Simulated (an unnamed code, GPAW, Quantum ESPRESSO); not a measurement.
# Effective band structure of K2BrCl (Br on 50 % of the Cl sites, one arrangement), part 6 of 8

Wanted: the spectral function A(k,E) of K2BrCl (Br on 50 % of the Cl sites, one arrangement) along the parent's path.

unnamed code, Quantum ESPRESSO 7.5 and GPAW 26.7.0; DFT, LDA, plane-wave PAW, default files, scalar-relativistic (the session's first sound run).

So far, gap on the k-mesh (eV): step 3 (effective bands, LDA) 4.22; step 4 (with spin–orbit coupling, LDA spin-orbit) 4.09; step 5 (the same cell in Quantum ESPRESSO) 4.22.

The structure was built from a prototype and need not be the compound's stable phase.

**7. Quantum ESPRESSO: bands**

Level of this step: DFT, LDA, plane waves, ultrasoft GBRV pseudopotentials, scalar-relativistic (Quantum ESPRESSO).

The bands are solved at chosen points on the fixed potential, and their plane-wave coefficients give each state's weight in the small cell's zone.

File bands.in:

```
&control
  calculation = 'bands'
  prefix = 'pes'
  outdir = './tmp'
  pseudo_dir = './pp'
  verbosity = 'high'
/
&system
  ibrav = 0
  nat = 16
  ntyp = 3
  ecutwfc = 40.0
  ecutrho = 200.0
  occupations = 'smearing'
  nbnd = 91
  smearing = 'fd'
  degauss = 0.00147
/
&electrons
  conv_thr = 9.6e-08
  mixing_beta = 0.5
  electron_maxstep = 120
  diago_full_acc = .true.
/
ATOMIC_SPECIES
K 39.0983 k_lda_v1.4.uspp.F.UPF
Br 79.9040 br_lda_v1.4.uspp.F.UPF
Cl 35.4500 cl_lda_v1.4.uspp.F.UPF
CELL_PARAMETERS angstrom
 0.000000000 -6.446470000 -6.446470000
 6.446470000 6.446470000 0.000000000
 6.446470000 0.000000000 6.446470000
ATOMIC_POSITIONS crystal
K 0.489126511 -0.003624496 -0.003624496
K 0.496375504 0.503624496 -0.010873489
K 0.496375504 -0.010873489 0.503624496
K 0.496375504 0.503624496 0.503624496
K 0.003624496 -0.003624496 -0.003624496
K 0.003624496 0.510873489 -0.003624496
K 0.003624496 -0.003624496 0.510873489
K 0.010873489 0.503624496 0.503624496
Br 0.250000000 0.250000000 0.250000000
Cl 0.250000000 0.750000000 0.250000000
Cl 0.250000000 0.250000000 0.750000000
Cl 0.250000000 0.750000000 0.750000000
Br 0.750000000 0.250000000 0.250000000
Br 0.750000000 0.750000000 0.250000000
Br 0.750000000 0.250000000 0.750000000
Cl 0.750000000 0.750000000 0.750000000
K_POINTS crystal
39
 0.00000000 0.00000000 0.00000000 1
 -0.10000000 0.10000000 0.00000000 1
 -0.20000000 0.20000000 0.00000000 1
 -0.30000000 0.30000000 0.00000000 1
 -0.40000000 0.40000000 0.00000000 1
 -0.50000000 0.50000000 0.00000000 1
 ! [... 31 more points ...]
 0.00000000 0.25000000 0.25000000 1
 0.00000000 0.12500000 0.12500000 1
```

Started as:

```sh
$ OMP_NUM_THREADS=1 mpirun -n 4 pw.x -nk 4 -in bands.in > bands.out
```

What it wrote:

```text
[banner, memory and clock lines left out]
Program PWSCF v.7.5 starts

          URL

     Atomic positions and unit cell read from directory:
     ./tmp/pes.save/

     Message from routine setup:
     using ibrav=0 with symmetry is DISCOURAGED, use correct ibrav instead

     G-vector sticks info

     bravais-lattice index     =            0
     lattice parameter (alat)  =      17.2280  a.u.
     unit-cell volume          =    3615.7009 (a.u.)^3
     number of atoms/cell      =           16
     number of atomic types    =            3
     number of electrons       =       128.00
     number of Kohn-Sham states=           91
     kinetic-energy cutoff     =      40.0000  Ry
     charge density cutoff     =     200.0000  Ry
     Exchange-correlation=  SLA  PZ   NOGX NOGC
                           (   1   1   0   0   0   0   0)

     celldm(1)=  17.228038  celldm(2)=   0.000000  celldm(3)=   0.000000
     celldm(4)=   0.000000  celldm(5)=   0.000000  celldm(6)=   0.000000

     crystal axes: (cart. coord. in units of alat)
               a(1) = (   0.000000  -0.707107  -0.707107 )
               a(2) = (   0.707107   0.707107   0.000000 )
               a(3) = (   0.707107   0.000000   0.707107 )

     reciprocal axes: (cart. coord. in units 2 pi/alat)
               b(1) = (  0.707107 -0.707107 -0.707107 )
               b(2) = (  0.707107  0.707107 -0.707107 )
               b(3) = (  0.707107 -0.707107  0.707107 )

     PseudoPot. # 1 for K  read from file:
     ./pp/k_lda_v1.4.uspp.F.UPF
     Pseudo is Ultrasoft + core correction, Zval =  9.0
     Generated by new atomic code, or converted to UPF format
     Using radial grid of  841 points,  6 beta functions with:
                l(1) =   0
                l(2) =   0
                l(3) =   1
                l(4) =   1
                l(5) =   2
                l(6) =   2
     Q(r) pseudized with  6 coefficients,  rinner =    1.500   1.500   1.500
                                                       1.500   1.500

     PseudoPot. # 2 for Br read from file:
     ./pp/br_lda_v1.4.uspp.F.UPF
     Pseudo is Ultrasoft + core correction, Zval =  7.0
     Generated by new atomic code, or converted to UPF format
     Using radial grid of  879 points,  6 beta functions with:
                l(1) =   0
                l(2) =   0
                l(3) =   1
                l(4) =   1
                l(5) =   2
                l(6) =   2
     Q(r) pseudized with  8 coefficients,  rinner =    1.100   1.100   1.100
                                                       1.100   1.100

     PseudoPot. # 3 for Cl read from file:
     ./pp/cl_lda_v1.4.uspp.F.UPF
     Pseudo is Ultrasoft + core correction, Zval =  7.0
     Generated by new atomic code, or converted to UPF format
     Using radial grid of  909 points,  6 beta functions with:
                l(1) =   0
                l(2) =   0
                l(3) =   1
                l(4) =   1
                l(5) =   2
                l(6) =   2
     Q(r) pseudized with  8 coefficients,  rinner =    1.300   1.300   1.300
                                                       1.300   1.300

     atomic species   valence    mass     pseudopotential
     K                 9.00    39.09830     K ( 1.00)
     Br                7.00    79.90400     Br( 1.00)
     Cl                7.00    35.45000     Cl( 1.00)

     48 Sym. Ops., with inversion, found (42 have fractional translation)

                                    s                        frac. trans.

      isym =  1     identity

 cryst.   s( 1) = (     1          0          0      )
                  (     0          1          0      )
                  (     0          0          1      )

 cart.    s( 1) = (  1.0000000  0.0000000 -0.0000000 )
                  ( -0.0000000  1.0000000  0.0000000 )
                  ( -0.0000000  0.0000000  1.0000000 )

      isym =  2     180 deg rotation - cart. axis [0,0,1]

 cryst.   s( 2) = (     0          1         -1      )    f =(  0.0000000 )
                  (     0         -1          0      )       (  0.5000000 )
                  (    -1         -1          0      )       ( -0.0000000 )

 cart.    s( 2) = ( -1.0000000 -0.0000000 -0.0000000 )    f =(  0.3535534 )
                  (  0.0000000 -1.0000000  0.0000000 )       (  0.3535534 )
                  (  0.0000000 -0.0000000  1.0000000 )       ( -0.0000000 )

      isym =  3     180 deg rotation - cart. axis [0,1,0]

 cryst.   s( 3) = (     0         -1          1      )    f =(  0.0000000 )
                  (    -1          0         -1      )       ( -0.0000000 )
                  (     0          0         -1      )       (  0.5000000 )

 cart.    s( 3) = ( -1.0000000  0.0000000  0.0000000 )    f =(  0.3535534 )
                  (  0.0000000  1.0000000 -0.0000000 )       ( -0.0000000 )
                  (  0.0000000  0.0000000 -1.0000000 )       (  0.3535534 )

      isym =  4     180 deg rotation - cart. axis [1,0,0]

 cryst.   s( 4) = (    -1          0          0      )    f =( -0.5000000 )
                  (     1          0          1      )       (  0.0000000 )
                  (     1          1          0      )       ( -0.0000000 )

 cart.    s( 4) = (  1.0000000 -0.0000000  0.0000000 )    f =(  0.0000000 )
                  ( -0.0000000 -1.0000000 -0.0000000 )       (  0.3535534 )
                  ( -0.0000000 -0.0000000 -1.0000000 )       (  0.3535534 )

      isym =  5     180 deg rotation - cart. axis [1,1,0]

 cryst.   s( 5) = (    -1         -1          0      )    f =(  0.5000000 )
                  (     0          1          0      )       ( -0.0000000 )
                  (     0          1         -1      )       (  0.5000000 )

 cart.    s( 5) = (  0.0000000  1.0000000  0.0000000 )    f =(  0.3535534 )
                  (  1.0000000 -0.0000000 -0.0000000 )       ( -0.3535534 )
                  (  0.0000000 -0.0000000 -1.0000000 )       (  0.0000000 )

      isym =  6     180 deg rotation - cart. axis [1,-1,0]

 cryst.   s( 6) = (     0          0          1      )    f =( -0.5000000 )
[...]
cart.    s( 6) = ( -0.0000000 -1.0000000  0.0000000 )    f =(  0.0000000 )
[...]
isym =  7      90 deg rotation - cart. axis [0,0,-1]

 cryst.   s( 7) = (     0          0         -1      )    f =(  0.5000000 )
[...]
cart.    s( 7) = ( -0.0000000  1.0000000 -0.0000000 )    f =(  0.3535534 )
[...]
isym =  8      90 deg rotation - cart. axis [0,0,1]

 cryst.   s( 8) = (     1          1          0      )    f =(  0.0000000 )
[...]
cart.    s( 8) = (  0.0000000 -1.0000000 -0.0000000 )    f =( -0.7071068 )
[...]
k(    6) = (   0.0000000   0.7071068   0.0000000), wk =   0.0512821
        k(    7) = (  -0.0000000  -0.5656854   0.0000000), wk =   0.0512821
        k(    8) = (   0.0000000  -0.4242641  -0.0000000), wk =   0.0512821
        k(    9) = (  -0.0000000  -0.2828427   0.0000000), wk =   0.0512821
        k(   10) = (  -0.0000000  -0.1414214   0.0000000), wk =   0.0512821
        k(   11) = (   0.0883883   0.0000000   0.0883883), wk =   0.0512821
        k(   12) = (   0.1767767   0.0000000   0.1767767), wk =   0.0512821
        k(   13) = (   0.2651650   0.0000000   0.2651650), wk =   0.0512821
        k(   14) = (   0.3535534   0.0000000   0.3535534), wk =   0.0512821
        k(   15) = (   0.2474874   0.2474874  -0.7071068), wk =   0.0512821
        k(   16) = (   0.1414214   0.1414214  -0.7071068), wk =   0.0512821
[...]
cryst. coord.
[...]
k(   32) = (  -0.0000000   0.1666667  -0.1666667), wk =   0.0512821
        k(   33) = (  -0.0000000   0.2500000  -0.2500000), wk =   0.0512821
        k(   34) = (  -0.0000000   0.3333333  -0.3333333), wk =   0.0512821
        k(   35) = (   0.0000000   0.4166667  -0.4166667), wk =   0.0512821
        k(   36) = (   0.0000000  -0.5000000   0.5000000), wk =   0.0512821
        k(   37) = (   0.0000000   0.3750000   0.3750000), wk =   0.0512821
        k(   38) = (   0.0000000   0.2500000   0.2500000), wk =   0.0512821
        k(   39) = (   0.0000000   0.1250000   0.1250000), wk =   0.0512821

     Dense  grid:   172575 G-vectors     FFT dimensions: (  80,  80,  80)

     Smooth grid:   123429 G-vectors     FFT dimensions: (  72,  72,  72)

     The potential is recalculated from file :
     ./tmp/pes.save/charge-density

     negative rho (up, down):  5.156E-02 0.000E+00
     Starting wfcs are   96 randomized atomic wfcs

     Band Structure Calculation
     Davidson diagonalization with overlap

     Computing kpt #:     1  of    10 on this pool
     c_bands:  3 eigenvalues not converged

     Computing kpt #:     2  of    10 on this pool
     c_bands:  4 eigenvalues not converged

     Computing kpt #:     3  of    10 on this pool
     c_bands:  4 eigenvalues not converged

     Computing kpt #:     4  of    10 on this pool
     c_bands:  6 eigenvalues not converged

     Computing kpt #:     5  of    10 on this pool
     c_bands:  6 eigenvalues not converged

     Computing kpt #:     6  of    10 on this pool
     c_bands:  9 eigenvalues not converged

     Computing kpt #:     7  of    10 on this pool
     c_bands:  7 eigenvalues not converged

     Computing kpt #:     8  of    10 on this pool
     c_bands:  6 eigenvalues not converged

     Computing kpt #:     9  of    10 on this pool
     c_bands:  5 eigenvalues not converged

     Computing kpt #:    10  of    10 on this pool
     c_bands:  4 eigenvalues not converged

     ethr =  7.50E-11,  avg # of iterations =120.0

     End of band structure calculation

          k = 0.0000 0.0000 0.0000 ( 15473 PWs)   bands (ev):

   -26.4527 -26.4442 -26.4438 -26.4438 -26.4438 -26.4413 -26.4413 -26.4413
   -11.6657 -11.6657 -11.6657 -11.6643 -11.4596 -11.3538 -11.3538 -11.3538
   -10.2401 -10.2356 -10.2356 -10.1623 -10.1623 -10.1623 -10.1593 -10.1593
   -10.1593 -10.1196 -10.1196 -10.1196 -10.1194 -10.1194 -10.1180 -10.1180
   -10.1180 -10.1104 -10.1104 -10.1104  -9.8816  -9.8773  -9.8773  -9.8773
    -0.5059  -0.4882  -0.4882  -0.4882  -0.1041  -0.1041  -0.0154   0.1840
     0.1840   0.1840   0.1910   0.1910   0.1910   0.4316   0.4316   0.5422
     0.5422   0.5422   0.6575   0.6575   0.6575   0.8757   0.8757   0.8757
     5.0977   6.5886   6.5918   6.5918   7.4106   7.4106   7.4106   7.4204
     8.1114   8.1114   8.1114   8.4534   8.4534   8.4534   8.6846   8.8123
     8.8123   8.8123   9.3453   9.3453  10.0713  10.0713  10.2456  10.2980
    10.2980  10.2980  10.5493

          k = 0.0000 0.1414-0.0000 ( 15425 PWs)   bands (ev):

   -26.4524 -26.4442 -26.4438 -26.4438 -26.4438 -26.4416 -26.4413 -26.4413
   -11.6602 -11.6602 -11.6602 -11.6591 -11.4643 -11.3660 -11.3623 -11.3623
   -10.2366 -10.2333 -10.2181 -10.1641 -10.1610 -10.1593 -10.1593 -10.1463
   -10.1463 -10.1225 -10.1223 -10.1218 -10.1218 -10.1193 -10.1190 -10.1190
   -10.1180 -10.1116 -10.1116 -10.1008  -9.8896  -9.8856  -9.8855  -9.8855
[...]
10.3422  10.3422  10.4237

          k = 0.0000 0.2828-0.0000 ( 15461 PWs)   bands (ev):

[...]
10.1963  10.2094  10.2245

          k =-0.0000 0.4243 0.0000 ( 15488 PWs)   bands (ev):

[...]
9.9886  10.0207  10.0690

          k = 0.0000 0.5657-0.0000 ( 15488 PWs)   bands (ev):

[...]
9.8628   9.8752   9.8921

          k = 0.0000 0.7071 0.0000 ( 15444 PWs)   bands (ev):

[...]
9.8223   9.8240   9.8955

          k =-0.0000-0.5657 0.0000 ( 15488 PWs)   bands (ev):

[...]
9.8628   9.8752   9.8921

          k = 0.0000-0.4243-0.0000 ( 15488 PWs)   bands (ev):

[...]
9.9886  10.0213  10.0690

          k =-0.0000-0.2828 0.0000 ( 15461 PWs)   bands (ev):

[...]
10.1963  10.2094  10.2247

          k =-0.0000-0.1414 0.0000 ( 15425 PWs)   bands (ev):

[...]
10.3422  10.3422  10.4237

          k = 0.0884 0.0000 0.0884 ( 15431 PWs)   bands (ev):

[...]
10.3042  10.3326  10.4145

          k = 0.1768 0.0000 0.1768 ( 15465 PWs)   bands (ev):

[...]
10.1568  10.2952  10.3101

          k = 0.2652 0.0000 0.2652 ( 15477 PWs)   bands (ev):

[...]
9.9591  10.1049  10.1519

          k = 0.3536 0.0000 0.3536 ( 15421 PWs)   bands (ev):

[...]
9.8558   9.8840  10.0459

          k = 0.2475 0.2475-0.7071 ( 15427 PWs)   bands (ev):

[...]
9.8916   9.9411   9.9508

          k = 0.1414 0.1414-0.7071 ( 15468 PWs)   bands (ev):

[...]
9.8454   9.8880   9.9269

          k = 0.0354 0.0354-0.7071 ( 15438 PWs)   bands (ev):

[...]
9.8039   9.8542   9.8853

          k =-0.0707-0.0707 0.7071 ( 15474 PWs)   bands (ev):

[...]
9.8144   9.8817   9.8979

          k =-0.1768-0.1768 0.7071 ( 15430 PWs)   bands (ev):

[...]
9.8749   9.8787   9.9309

          k =-0.2828-0.2828 0.7071 ( 15409 PWs)   bands (ev):

[...]
9.8530   9.8867   9.9460

          k = 0.3182 0.3182-0.0000 ( 15449 PWs)   bands (ev):

[...]
-10.2193 -10.1783 -10.1728 -10.1641 -10.1637 -10.1529 -10.1505 -10.1471
   -10.1351 -10.1337 -10.1263 -10.1251 -10.1244 -10.1235 -10.1227 -10.1096
   -10.0782 -10.0753 -10.0699 -10.0382  -9.9522  -9.9506  -9.9440  -9.9440
    -0.3457  -0.3101  -0.2838  -0.2815  -0.1297  -0.0845   0.0207   0.0615
     0.1150   0.1357   0.1604   0.1688   0.2022   0.3593   0.4226   0.4500
     0.4833   0.4986   0.5391   0.6047   0.6219   0.6282   0.7936   0.8083
     5.8834   7.0495   7.0753   7.1644   7.1819   7.2221   7.7300   7.7455
     7.9145   8.0059   8.0839   8.1601   8.2387   8.5377   8.5659   8.7454
[... further rows ...]
```

A(k,E), total over k along the path and E. Zero: valence-band maximum.

Ten even steps from '_' (0.01 eV⁻¹) to '@' (2.78 eV⁻¹), each cell a mean:
```
@@%%::______::----::..----::--**@@@@@@++----::::--==++------
____::------..____::--::----..____________::------::..::..__
______--==--------..______..::________..--..____________::--
__..::..______________________--..__::::____________________
::..____________________________::::..______________________
____________________________________________________________
____________________________________________________________
____________________________________________________________
::::....______________________..::::::..____________________
##%%####**************++++**##%%%%##%%##****++++++++********
__....------------==========--....__..::--================--
____________________________________________________________
____________________________________________________________
____________________________________________________________
____________________________________________________________
____________________________________________________________
____________________________________________________________
____________________________________________________________
____________________________________________________________
____________________________________________________________
____________________________________________________________
@@@@@@@@@@@@@@@@@@@@@@@@@@@@@@@@@@@@@@@@@@@@@@@@@@@@@@@@@@@@
```
Columns: k along the path (Å⁻¹) from 0 to 4.37 (not evenly spaced); rows upwards: E (eV) from -11.2 to 7.87.

Peaks of A(k,E) at the labelled points: for each region the eleven nearest the zero at most, each over 6 % of that point's highest, and the highest may be left out; weight and spread sum the levels within three half widths or 0.3 eV, so near peaks share levels. Peaks of the spectral function:

| point | weight on | E (eV) | A (1/eV) | weight near the peak | rms spread of levels (eV) |
| --- | --- | --- | --- | --- | --- |
| Γ | total | -10.98 | 6.287 | 2.997 | 0.024 |
| Γ | total | -0.68 | 1.209 | 0.816 | 0.179 |
| Γ | total | 0 | 4.752 | 2.564 | 0.123 |
| Γ | total | 4.22 | 2.135 | 0.994 | 0 |
| Γ | total | 7.58 | 6.401 | 2.973 | 0.022 |
| X | total | -11.06 | 6 | 2.999 | 0.042 |
| X | total | -0.94 | 2.279 | 1.579 | 0.163 |
| X | total | -0.7 | 2.228 | 2.321 | 0.261 |
| X | total | -0.3 | 2.786 | 2.044 | 0.198 |
| X | total | 5.72 | 2.132 | 0.996 | 0.002 |
| X | total | 7.24 | 2.133 | 0.994 | 0.007 |
| U | total | -11.02 | 5.42 | 3 | 0.066 |
| U | total | -0.82 | 3.495 | 2.66 | 0.198 |
| U | total | 6.44 | 2.083 | 0.98 | 0.032 |
| K | total | -11.02 | 5.42 | 3 | 0.066 |
| K | total | -0.82 | 3.495 | 2.66 | 0.198 |
| K | total | 6.44 | 2.083 | 0.98 | 0.032 |
| L | total | -10.98 | 4.853 | 3.001 | 0.114 |
| L | total | -1.36 | 2.171 | 1.008 | 0.087 |
| L | total | -0.68 | 2.486 | 1.556 | 0.15 |
| L | total | 6.54 | 2.126 | 0.991 | 0.004 |
| L | total | 7.92 | 1.882 | 0.969 | 0.063 |
| W | total | -11.06 | 5.192 | 3 | 0.082 |
| W | total | -0.8 | 3.969 | 2.998 | 0.194 |
| W | total | 7.26 | 3.927 | 1.909 | 0.036 |

Edge weights, by row:

| state (among the solved points) | E (eV) | k1 | k2 | k3 | weight |
| --- | --- | --- | --- | --- | --- |
| valence top | 0 | 0 | 0 | 0 | 0.717 |
| valence top | 0 | 0.5 | 0.5 | 0.5 | 0.062 |
| valence top | 0 | 0 | 0 | 0.5 | 0.062 |
| valence top | 0 | 0 | 0.5 | 0 | 0.062 |
| conduction bottom | 4.222 | 0 | 0 | 0 | 0.994 |

Levels are drawn here with a half width of 0.15 eV, so heights of A(k,E) don't compare between steps with other widths.

(Continued in part 7 of 8.)

[Logs are printed without paths, hosts, clocks, repeated set-up lines and the standing remarks that a program may print on its own settings, such as how far it seeks lower states.]

[Hosts, paths, dates, database ids (printed as entryN), source tags and the programs' standing remarks are cut or masked in the printed files.]

[Maps of the electrostatic potential energy from the unnamed code leave out the sawtooth potential of an applied field or a dipole correction, so their vacuum need not be flat; work functions include it.]
